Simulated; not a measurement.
# Tc of Pd-Ag-Ag-Pd stack of (111) layers from its phonons

Wanted: λ, ω_log and Tc of Pd-Ag-Ag-Pd stack of (111) layers. The cell shown first is a relaxed one, from steps not shown here.

Program: an electronic-structure code. Level of theory: DFT PBEsol, scalar-relativistic, plane waves, PAW; PAW set soft_1. Results are calculated unless marked as measured.

In doubt: the program doubts the meshes or the phonons of the coupling sums, which bears on λ, Tc and transport values.

**1. The cell after earlier relaxation steps**

The cell holds 4 atoms: 2 Pd and 2 Ag. Cell: a = 2.744 Å, b = 2.744 Å, c = 37.968 Å, α = 90.0°, β = 90.0°, γ = 120.0°. Vacuum lies along c.

**2. Coupling and resistivity: q 3×3×1, k 9×9×1, scattering 18×18×1**

The run that gives the couplings also evaluates McMillan's and Allen and Dynes's formulas and, where asked, the Eliashberg equations, over a range of μ*.

input.yaml

```yaml
crystal:
  lattice:
    - [2.7442829534, -2.7392e-06, 0.0]
    - [-1.3721391045, 2.3766201225, 0.0]
    - [0.0, 0.0, 37.9681770654]
  atoms:
    - { symbol: Pd, position: [0.0, 0.0, 0.1459586241] }
    - { symbol: Ag, position: [0.3333333333, 0.6666666667, 0.2063802073] }
    - { symbol: Ag, position: [0.6666666667, 0.3333333333, 0.26991577] }
    - { symbol: Pd, position: [0.0, 0.0, 0.3303373532] }
  periodic: [true, true, false]
kpoints:
  mp_grid: { grid: [9, 9, 1] }
hamiltonian:
  xc: pbesol
  pseudopotentials: { kind: paw, paw: { folder: soft_1 }, xc_functional: pbe }
scf:
  occupations: { method: methfessel_paxton, width: 0.2 }
output:
  eigenvalues: true
phonons:
  method: dfpt
  qmesh: [3, 3, 1]
  temperatures: { t_max: 1000, t_step: 50 }
  qpath:
    path:
      - [0.0, 0.0, 0.0]
      - [0.5, 0.0, 0.0]
      - [0.33333333, 0.33333333, 0.0]
      - [0.0, 0.0, 0.0]
    npoints: 10
  electrical_resistivity:
    mesh: [18, 18, 1]
    temperatures: [20.0, 50.0, 77.0, 100.0, 150.0, 200.0, 300.0, 400.0, 600.0, 800.0]
  superconductivity: { mesh: [18, 18, 1] }
```

The run is started by

```bash
dft run input.yaml --threads 4 --pin off --max-ram 12288MiB --backend cpu --events-out ev --progress --plain --runs-dir out
```

Numbers of over 12 decimals in the logs are rounded to 6 here.

The log of the run:

```text
Warning: crystal.symmetry: narrowed to the stabiliser of the run's FFT grids — unitary ops 12 → 6. A phonons.method: dfpt run fills in the rows of the dynamical matrix that it does not solve by its symmetry operations, which is exact only for operations that map its FFT grids onto themselves: filled in by any other, the frequencies could depend on the order in which like atoms are typed, or, by more than the grids' own error, on where the crystal sits among the grids' points. Excluded: 6 operations. The run can therefore solve more perturbations, solve them on more k-points, or both, and cost more. [rest of the remark cut]
Engine: dft, aarch64-unknown-linux-gnu
Pseudopotentials: kind: paw
Pseudopotential: Pd, paw, valence charge 18, recommended cutoff 420 eV (normal), soft_1/Pd.paw
Pseudopotential: Ag, paw, valence charge 19, recommended cutoff 420 eV (normal), soft_1/Ag.paw
Functional definition: PBEsol
  exchange = pbesol_x
  correlation = pbesol_c
Crystal: 4 atoms, lattice volume = 247.633 Å³
Basis set: ecut = 420 eV, 4861 PW (Γ), exchange–correlation on 40×40×512 points (8 copies of the dense FFT grid, shifted against one another)
Bands: 45, of which v1, the nominal top of the filled ones, is band 37 counted from 1 (36 counted from 0)
Symmetry: 12 space group operations
k-points: 12 of 81 (irreducible under 6 space group operations, time reversal used)
Non-local potential: Pd, projectors of the file, l = 0: 2, l = 1: 2, l = 2: 2, l = 3: 1
Non-local potential: Ag, projectors of the file, l = 0: 3, l = 1: 2, l = 2: 2, l = 3: 1
PAW form: soft (Blöchl's): semilocal exchange-correlation on the pseudo side does not see the compensation charge
PAW frozen core: Pd, regenerated for the run's functional, and the local potential with it (the file was generated under x = pbe(κ = 0.804, μ = 0.219515), c = pbe(β = 0.066725))
PAW frozen core: Ag, regenerated for the run's functional, and the local potential with it (the file was generated under x = pbe(κ = 0.804, μ = 0.219515), c = pbe(β = 0.066725))
PAW one-centre angular grid: Pd, 590 points (default); XC on 64 Gauss nodes
PAW one-centre angular grid: Ag, 590 points (default); XC on 64 Gauss nodes
Initial density: superposition of atomic densities (neutral atoms: chi_scale 0, normalization atom)
Initial wavefunctions: pseudopotential atomic-orbital guess
Functional: x = pbesol(κ = 0.804, μ = 0.123457), c = pbesol(β = 0.046)
SCF iter   1: F=—  HF=-28860.526255 eV  |F-HF|=—  |Δ(HF+E_count)|=         —  Δρ=8.01e-2  dr2=2.51e1  ethr=3.10e-3  ⟨swp⟩=18.2  Hψ=4148  notcnv=0
preconditioner: auto → LDOS  [metal: Δε(μ)=0.042 eV  Ē_g=8.248 eV  σ=0.200 eV  W_gap=0.18  n_scr=26 (ndim 8)  ℏωp=15.3 eV  f_vac=0.723  D(μ)=3.93/eV (n_scr^D=20)  β→1.0]
SCF iter   2: F=—  HF=-28861.529657 eV  |F-HF|=—  |Δ(HF+E_count)|=    1.00e0  S|Δr|=    0.00e0  Δρ=8.56e-2  dr2=1.66e1  ethr=3.10e-3  ⟨swp⟩=4.3  Hψ=1585  notcnv=0  defer=26
SCF iter   3: F=—  HF=-28856.993968 eV  |F-HF|=—  |Δ(HF+E_count)|=    4.54e0  S|Δr|=    0.00e0  Δρ=1.35e-2  dr2=3.79e-1  ethr=3.10e-3  ⟨swp⟩=3.2  Hψ=1452  notcnv=0  defer=35
SCF iter   4: F=—  HF=-28856.982026 eV  |F-HF|=—  |Δ(HF+E_count)|=   1.19e-2  S|Δr|=    0.00e0  Δρ=4.20e-3  dr2=3.22e-1  ethr=5.13e-4  ⟨swp⟩=3.4  Hψ=1253  notcnv=0  defer=34
SCF iter   5: F=—  HF=-28856.937451 eV  |F-HF|=—  |Δ(HF+E_count)|=   4.46e-2  S|Δr|=    0.00e0  Δρ=1.60e-3  dr2=1.49e-2  ethr=4.35e-4  ⟨swp⟩=2.7  Hψ=903  notcnv=0  defer=33
SCF iter   6: F=—  HF=-28856.942378 eV  |F-HF|=—  |Δ(HF+E_count)|=   4.93e-3  S|Δr|=    0.00e0  Δρ=7.63e-4  dr2=3.35e-3  ethr=2.02e-5  ⟨swp⟩=3.5  Hψ=1079  notcnv=0  defer=32
SCF iter   7: F=—  HF=-28856.942677 eV  |F-HF|=—  |Δ(HF+E_count)|=   2.99e-4  S|Δr|=    0.00e0  Δρ=2.24e-4  dr2=8.53e-5  ethr=4.52e-6  ⟨swp⟩=2.8  Hψ=916  notcnv=0  defer=32
SCF iter   8: F=—  HF=-28856.942762 eV  |F-HF|=—  |Δ(HF+E_count)|=   8.48e-5  S|Δr|=    0.00e0  Δρ=7.37e-5  dr2=2.92e-5  ethr=1.15e-7  ⟨swp⟩=4.1  Hψ=1358  notcnv=0  defer=32
SCF iter   9: F=—  HF=-28856.942746 eV  |F-HF|=—  |Δ(HF+E_count)|=   1.60e-5  S|Δr|=    0.00e0  Δρ=2.40e-5  dr2=1.88e-6  ethr=3.95e-8  ⟨swp⟩=2.8  Hψ=878  notcnv=0  defer=32
SCF iter  10: F=—  HF=-28856.942918 eV  |F-HF|=—  |Δ(HF+E_count)|=   1.72e-4  S|Δr|=    0.00e0  Δρ=4.64e-6  dr2=5.83e-8  ethr=2.53e-9  ⟨swp⟩=3.9  Hψ=1107  notcnv=0  defer=32
[...]
SCF 1 converged in 16 iterations: F = -28856.942918 eV  dr2 = 1.13e-12
  greatest PAW one-centre occupation: 1.001 electrons in one spin orbital (limit 2), on the Ag atom at site 2 (counted from 0), in its partial waves of l = 0
phonons: the bands overlap, so this run is a metal and interpolates without the dipole-dipole term. If the crystal is really an insulator or semiconductor, its LO-TO splitting is missing
NSCF: frozen V_eff on 12 k-points
WARN: eigensolver did not converge (k=4): 1 band(s) unlocked after 2 eigensolves, warm-restarted (20 sweeps on the last) at ethr=3.28e-12 eV (storage-precision floor; scheduled 1.00e-12 eV) (lowest unlocked band 44, counted from 0; max residual 6.08e-6 eV among the unlocked bands, 6.08e-6 eV over every band; other slots of this pass that fall short are told together in one closing line; warning suppressed until the next SCF loop or pass starts)
WARN: eigensolver did not converge in 4 slots of this pass, the one above among them; of largest residual over every band (k=7): 1 band(s) unlocked (lowest unlocked band 44, counted from 0; max residual 2.15e-5 eV among the unlocked bands, 2.15e-5 eV over every band); of lowest unlocked band (k=4): band 44
NSCF: frozen V_eff on 41 k-points
DFPT response loops at q = (0, 0, 0) (fractional): preconditioner auto → none (partly filled bands, converged f_vac=0.720); β = 0.50; Broyden in place of MSR1
NSCF: frozen V_eff on 162 k-points
DFPT response loops at q = (0, 0.333333, 0) (fractional): mixed as the last ones told, above
NSCF: frozen V_eff on 162 k-points
DFPT response loops at q = (0.333333, 0.333333, 0) (fractional): mixed as the last ones told, above
k-points: 12 of 81
[...]
SCF iter   6: F=—  HF=-28856.942378 eV  |F-HF|=—  |Δ(HF+E_count)|=   4.93e-3  S|Δr|=    0.00e0  Δρ=7.63e-4  dr2=3.35e-3  ethr=2.02e-5  ⟨swp⟩=3.5  Hψ=1079  notcnv=0  defer=32
SCF iter   7: F=—  HF=-28856.942677 eV  |F-HF|=—  |Δ(HF+E_count)|=   2.99e-4  S|Δr|=    0.00e0  Δρ=2.24e-4  dr2=8.53e-5  ethr=4.52e-6  ⟨swp⟩=2.8  Hψ=916  notcnv=0  defer=32
SCF iter   8: F=—  HF=-28856.942762 eV  |F-HF|=—  |Δ(HF+E_count)|=   8.48e-5  S|Δr|=    0.00e0  Δρ=7.37e-5  dr2=2.92e-5  ethr=1.15e-7  ⟨swp⟩=4.1  Hψ=1358  notcnv=0  defer=32
[...]
20.00     2.4097e-2              no     2.4097e-2     2.4097e-2      0.0000e0       4.8916e-2         4.7976e-2
     50.00     7.8868e-1              no     7.8868e-1     7.8868e-1      0.0000e0        1.1393e0         9.1133e-1
     77.00      2.3282e0              no      2.3282e0      2.3282e0      0.0000e0        2.9286e0          2.5632e0
    100.00      3.7779e0              no      3.7779e0      3.7779e0      0.0000e0        4.5350e0          4.1189e0
    150.00      6.7519e0              no      6.7519e0      6.7519e0      0.0000e0        7.8822e0          7.3304e0
    200.00      9.4881e0              no      9.4881e0      9.4881e0      0.0000e0        1.1029e1          1.0304e1
    300.00      1.4558e1              no      1.4558e1      1.4558e1      0.0000e0        1.6967e1          1.5862e1
    400.00      1.9330e1              no      1.9330e1      1.9330e1      0.0000e0        2.2622e1          2.1146e1
    600.00      2.8372e1              no      2.8372e1      2.8372e1      0.0000e0        3.3485e1          3.1276e1
    800.00      3.7012e1              no      3.7012e1      3.7012e1      0.0000e0        4.4117e1          4.1059e1
  sheet resistance at 20 K: 0.06347 Ω
  mean free path at 20 K (of a tensor half of its trace): 13280 nm by what each carries, 10455 by the Fermi surface alone
  sheet resistance at 50 K: 2.077 Ω
  mean free path at 50 K (of a tensor half of its trace): 415 nm by what each carries, 319 by the Fermi surface alone
  Hall coefficient in a weak field at 50 K (along the normal): -6.303e-11 m³/C (as a tensor it moves by 26.7 % between the two finest meshes); by each state's relaxation time: 8.967e-11 m³/C; by a constant relaxation time: (none: it, or that of a finer mesh, parts from a neighbouring mesh's by over half of the finer one's)
  sheet resistance at 77 K: 6.132 Ω
  mean free path at 77 K (of a tensor half of its trace): 135 nm by what each carries, 108 by the Fermi surface alone
  sheet resistance at 100 K: 9.950 Ω
  mean free path at 100 K (of a tensor half of its trace): 81.0 nm by what each carries, 66.7 by the Fermi surface alone
  sheet resistance at 150 K: 17.78 Ω
  mean free path at 150 K (of a tensor half of its trace): 44.1 nm by what each carries, 37.3 by the Fermi surface alone
  Hall coefficient in a weak field at 150 K (along the normal): 1.119e-10 m³/C (as a tensor it moves by 23.5 % between the two finest meshes); by each state's relaxation time: 6.158e-11 m³/C; by a constant relaxation time: (none: it, or that of a finer mesh, parts from a neighbouring mesh's by over half of the finer one's)
  sheet resistance at 200 K: 24.99 Ω
  mean free path at 200 K (of a tensor half of its trace): 31.1 nm by what each carries, 26.6 by the Fermi surface alone
  Hall coefficient in a weak field at 200 K (along the normal): 1.311e-10 m³/C (as a tensor it moves by 22.3 % between the two finest meshes); by each state's relaxation time: 6.975e-11 m³/C; by a constant relaxation time: 2.732e-10 m³/C
  sheet resistance at 300 K: 38.34 Ω
  mean free path at 300 K (of a tensor half of its trace): 20.3 nm by what each carries, 17.3 by the Fermi surface alone
  Hall coefficient in a weak field at 300 K (along the normal): 1.435e-10 m³/C (as a tensor it moves by 27.4 % between the two finest meshes); by each state's relaxation time: 7.641e-11 m³/C; by a constant relaxation time: 2.990e-10 m³/C
  sheet resistance at 400 K: 50.91 Ω
  mean free path at 400 K (of a tensor half of its trace): 15.3 nm by what each carries, 13.0 by the Fermi surface alone
  Hall coefficient in a weak field at 400 K (along the normal): 1.432e-10 m³/C (as a tensor it moves by 34.2 % between the two finest meshes); by each state's relaxation time: 7.694e-11 m³/C; by a constant relaxation time: 3.117e-10 m³/C
  sheet resistance at 600 K: 74.72 Ω
  mean free path at 600 K (of a tensor half of its trace): 10.6 nm by what each carries, 8.88 by the Fermi surface alone
  Hall coefficient in a weak field at 600 K (along the normal): 1.283e-10 m³/C (as a tensor it moves by 44.2 % between the two finest meshes); by each state's relaxation time: 6.951e-11 m³/C; by a constant relaxation time: 3.187e-10 m³/C
  sheet resistance at 800 K: 97.48 Ω
  mean free path at 800 K (of a tensor half of its trace): 8.20 nm by what each carries, 6.81 by the Fermi surface alone
  Hall coefficient in a weak field at 800 K (along the normal): (none: it, or that of a finer mesh, parts from a neighbouring mesh's by over half of the finer one's) (as a tensor it moves by 59.7 % between the two finest meshes); by each state's relaxation time: 5.175e-11 m³/C; by a constant relaxation time: 3.119e-10 m³/C
  the resistivity times a path that all electrons share, by the Fermi surface of the deck's mesh alone (half of the trace): 2.519e-15 Ω·m²
  not converged in the mesh (λ; λ_tr; the resistivity at 20 K by 22.54 %; the resistivity at 50 K by 22.88 %; the resistivity at 77 K by 20.34 %; the resistivity at 100 K by 18.77 %; the resistivity at 150 K by 18.63 %; the resistivity at 200 K by 18.33 %; the resistivity at 300 K by 17.88 %; the resistivity at 400 K by 16.88 %; the resistivity at 600 K by 14.14 %; the resistivity at 800 K by 11.22 %): between neighb [...]
  vibrations of 9 cells: unjudged by the run; compare a larger repeat
  the changes of the potential over all sites missed a rigid shift's by 0.60 % (the site terms' by 0.02 %)
  at the force constants' own smearing the fine mesh and the k-points of their solves give squared frequencies that differ by 4.9 % of the larger at the most, at (0, 0.3333, 0)
--- Superconductivity: potentials and phonons of a 3×3×1 supercell ---
           mesh         λ    ħω_log (meV)  μ* declared at (meV)
        18×18×1    0.1978          15.105               16.827
          9×9×1    0.6052          12.437               14.690
  λ by the species' shares of the modes' patterns: Pd 0.1272, Ag 0.0706
  with the Fermi level up to 27.8 meV (the hardest mode) off, states and modes as they are: density of states 1.0029 to 2.1985 /eV of one spin and cell, λ 0.1963 to 0.2406
  transition temperature on the deck's mesh (K), isotropic and anisotropic, restricted to the Fermi surface (FSR) and over the full bandwidth (FBW), and the last with the density of states resolved in a narrower window:
        μ*   McMillan   Allen–Dynes      iso. FSR      iso. FBW    aniso. FSR    aniso. FBW  narrow window
      0.08      0.001         0.001    none_found    none_found    none_found    none_found     none_found
      0.10      0.000         0.000    none_found    none_found    none_found    none_found     none_found
      0.12      0.000         0.000    none_found    none_found    none_found    none_found     none_found
      0.13      0.000         0.000    none_found    none_found    none_found    none_found     none_found
      0.14      0.000         0.000    none_found    none_found    none_found    none_found     none_found
      0.16      0.000         0.000    none_found    none_found    none_found    none_found     none_found
      0.20          -             -    none_found    none_found    none_found    none_found     none_found
  none_found: no transition down to 0.1 K
  isotope coefficients −∂ln Tc/∂ln M under μ* = 0.13, the force constants as they are, of the isotropic transitions restricted to the Fermi surface and over the full bandwidth: Pd - and -, Ag - and -
  not converged in the mesh (λ, the transition temperature): between neighbouring meshes, the two finest first, λ moves by 205.98 % and the anisotropic transition temperature over the full bandwidth at μ* = 0.13 by (not known); converged means that the two finest part by at most 2.00 % and 5.00 %
  vibrations of 9 cells: unjudged by the run; compare a larger repeat
  the changes of the potential over all sites missed a rigid shift's by 0.60 % (the site terms' by 0.02 %)
  at the force constants' own smearing the fine mesh and the k-points of their solves give squared frequencies that differ by 4.9 % of the larger at the most, at (0, 0.3333, 0)
[key lines of the parts left out:]
SCF converged after 16 iterations
Free energy (F): -28856.942918 eV
Fermi energy:    -5.456895 eV
```

The job ended after 12 min (4 threads of Arm Neoverse V1, shared host; peak memory 2.9 GiB).

Numbers from this step:

* metallic on mesh: yes
* gap on the k-mesh: 0 eV
* zero point energy: 0.1003 eV/cell
* share of imaginary modes in the plain interpolation between solved wavevectors: 0
* highest frequency, solved or plainly interpolated: 225.5 cm⁻¹
* cell height: 37.97 Å
* sheet resistance 300K: 38.34 Ω/square, mean in the plane
* resistivity at 300 K: 14.56 μΩ cm, mean of the axes, of the whole cell with its vacuum
* coupling constant λ: 0.1978
* density of states at the Fermi level: 1.015 states/eV a spin and cell
* log mean phonon energy ħω_log: 15.1 meV
* transport coupling constant λ_tr: 0.1951, 0.1951, 0 (xx, yy, zz)
* Drude plasma energy: 3.612, 3.612, 0 eV (xx, yy, zz), of the whole cell with its vacuum
* second-moment phonon energy ħω₂: 16.83 meV

An empty cell: under 1 mK by a formula, or no transition down to the floor of the Eliashberg search. Transition temperatures:

| μ* | McMillan Tc (K) | Allen–Dynes Tc (K) |
| --- | --- | --- |
| 0.08 | 0.00143 | 0.00143 |
| 0.1 | - | - |
| 0.12 | - | - |
| 0.13 | - | - |
| 0.14 | - | - |
| 0.16 | - | - |
| 0.2 | - | - |

(Continued in part 2 of 2.)

[Logs are printed without paths, hosts, clocks, repeated set-up lines and the standing remarks that a program may print on its own settings, such as how far it seeks lower states.]

[Hosts, paths, dates, database ids (printed as entryN), source tags and the programs' standing remarks are cut or masked in the printed files.]
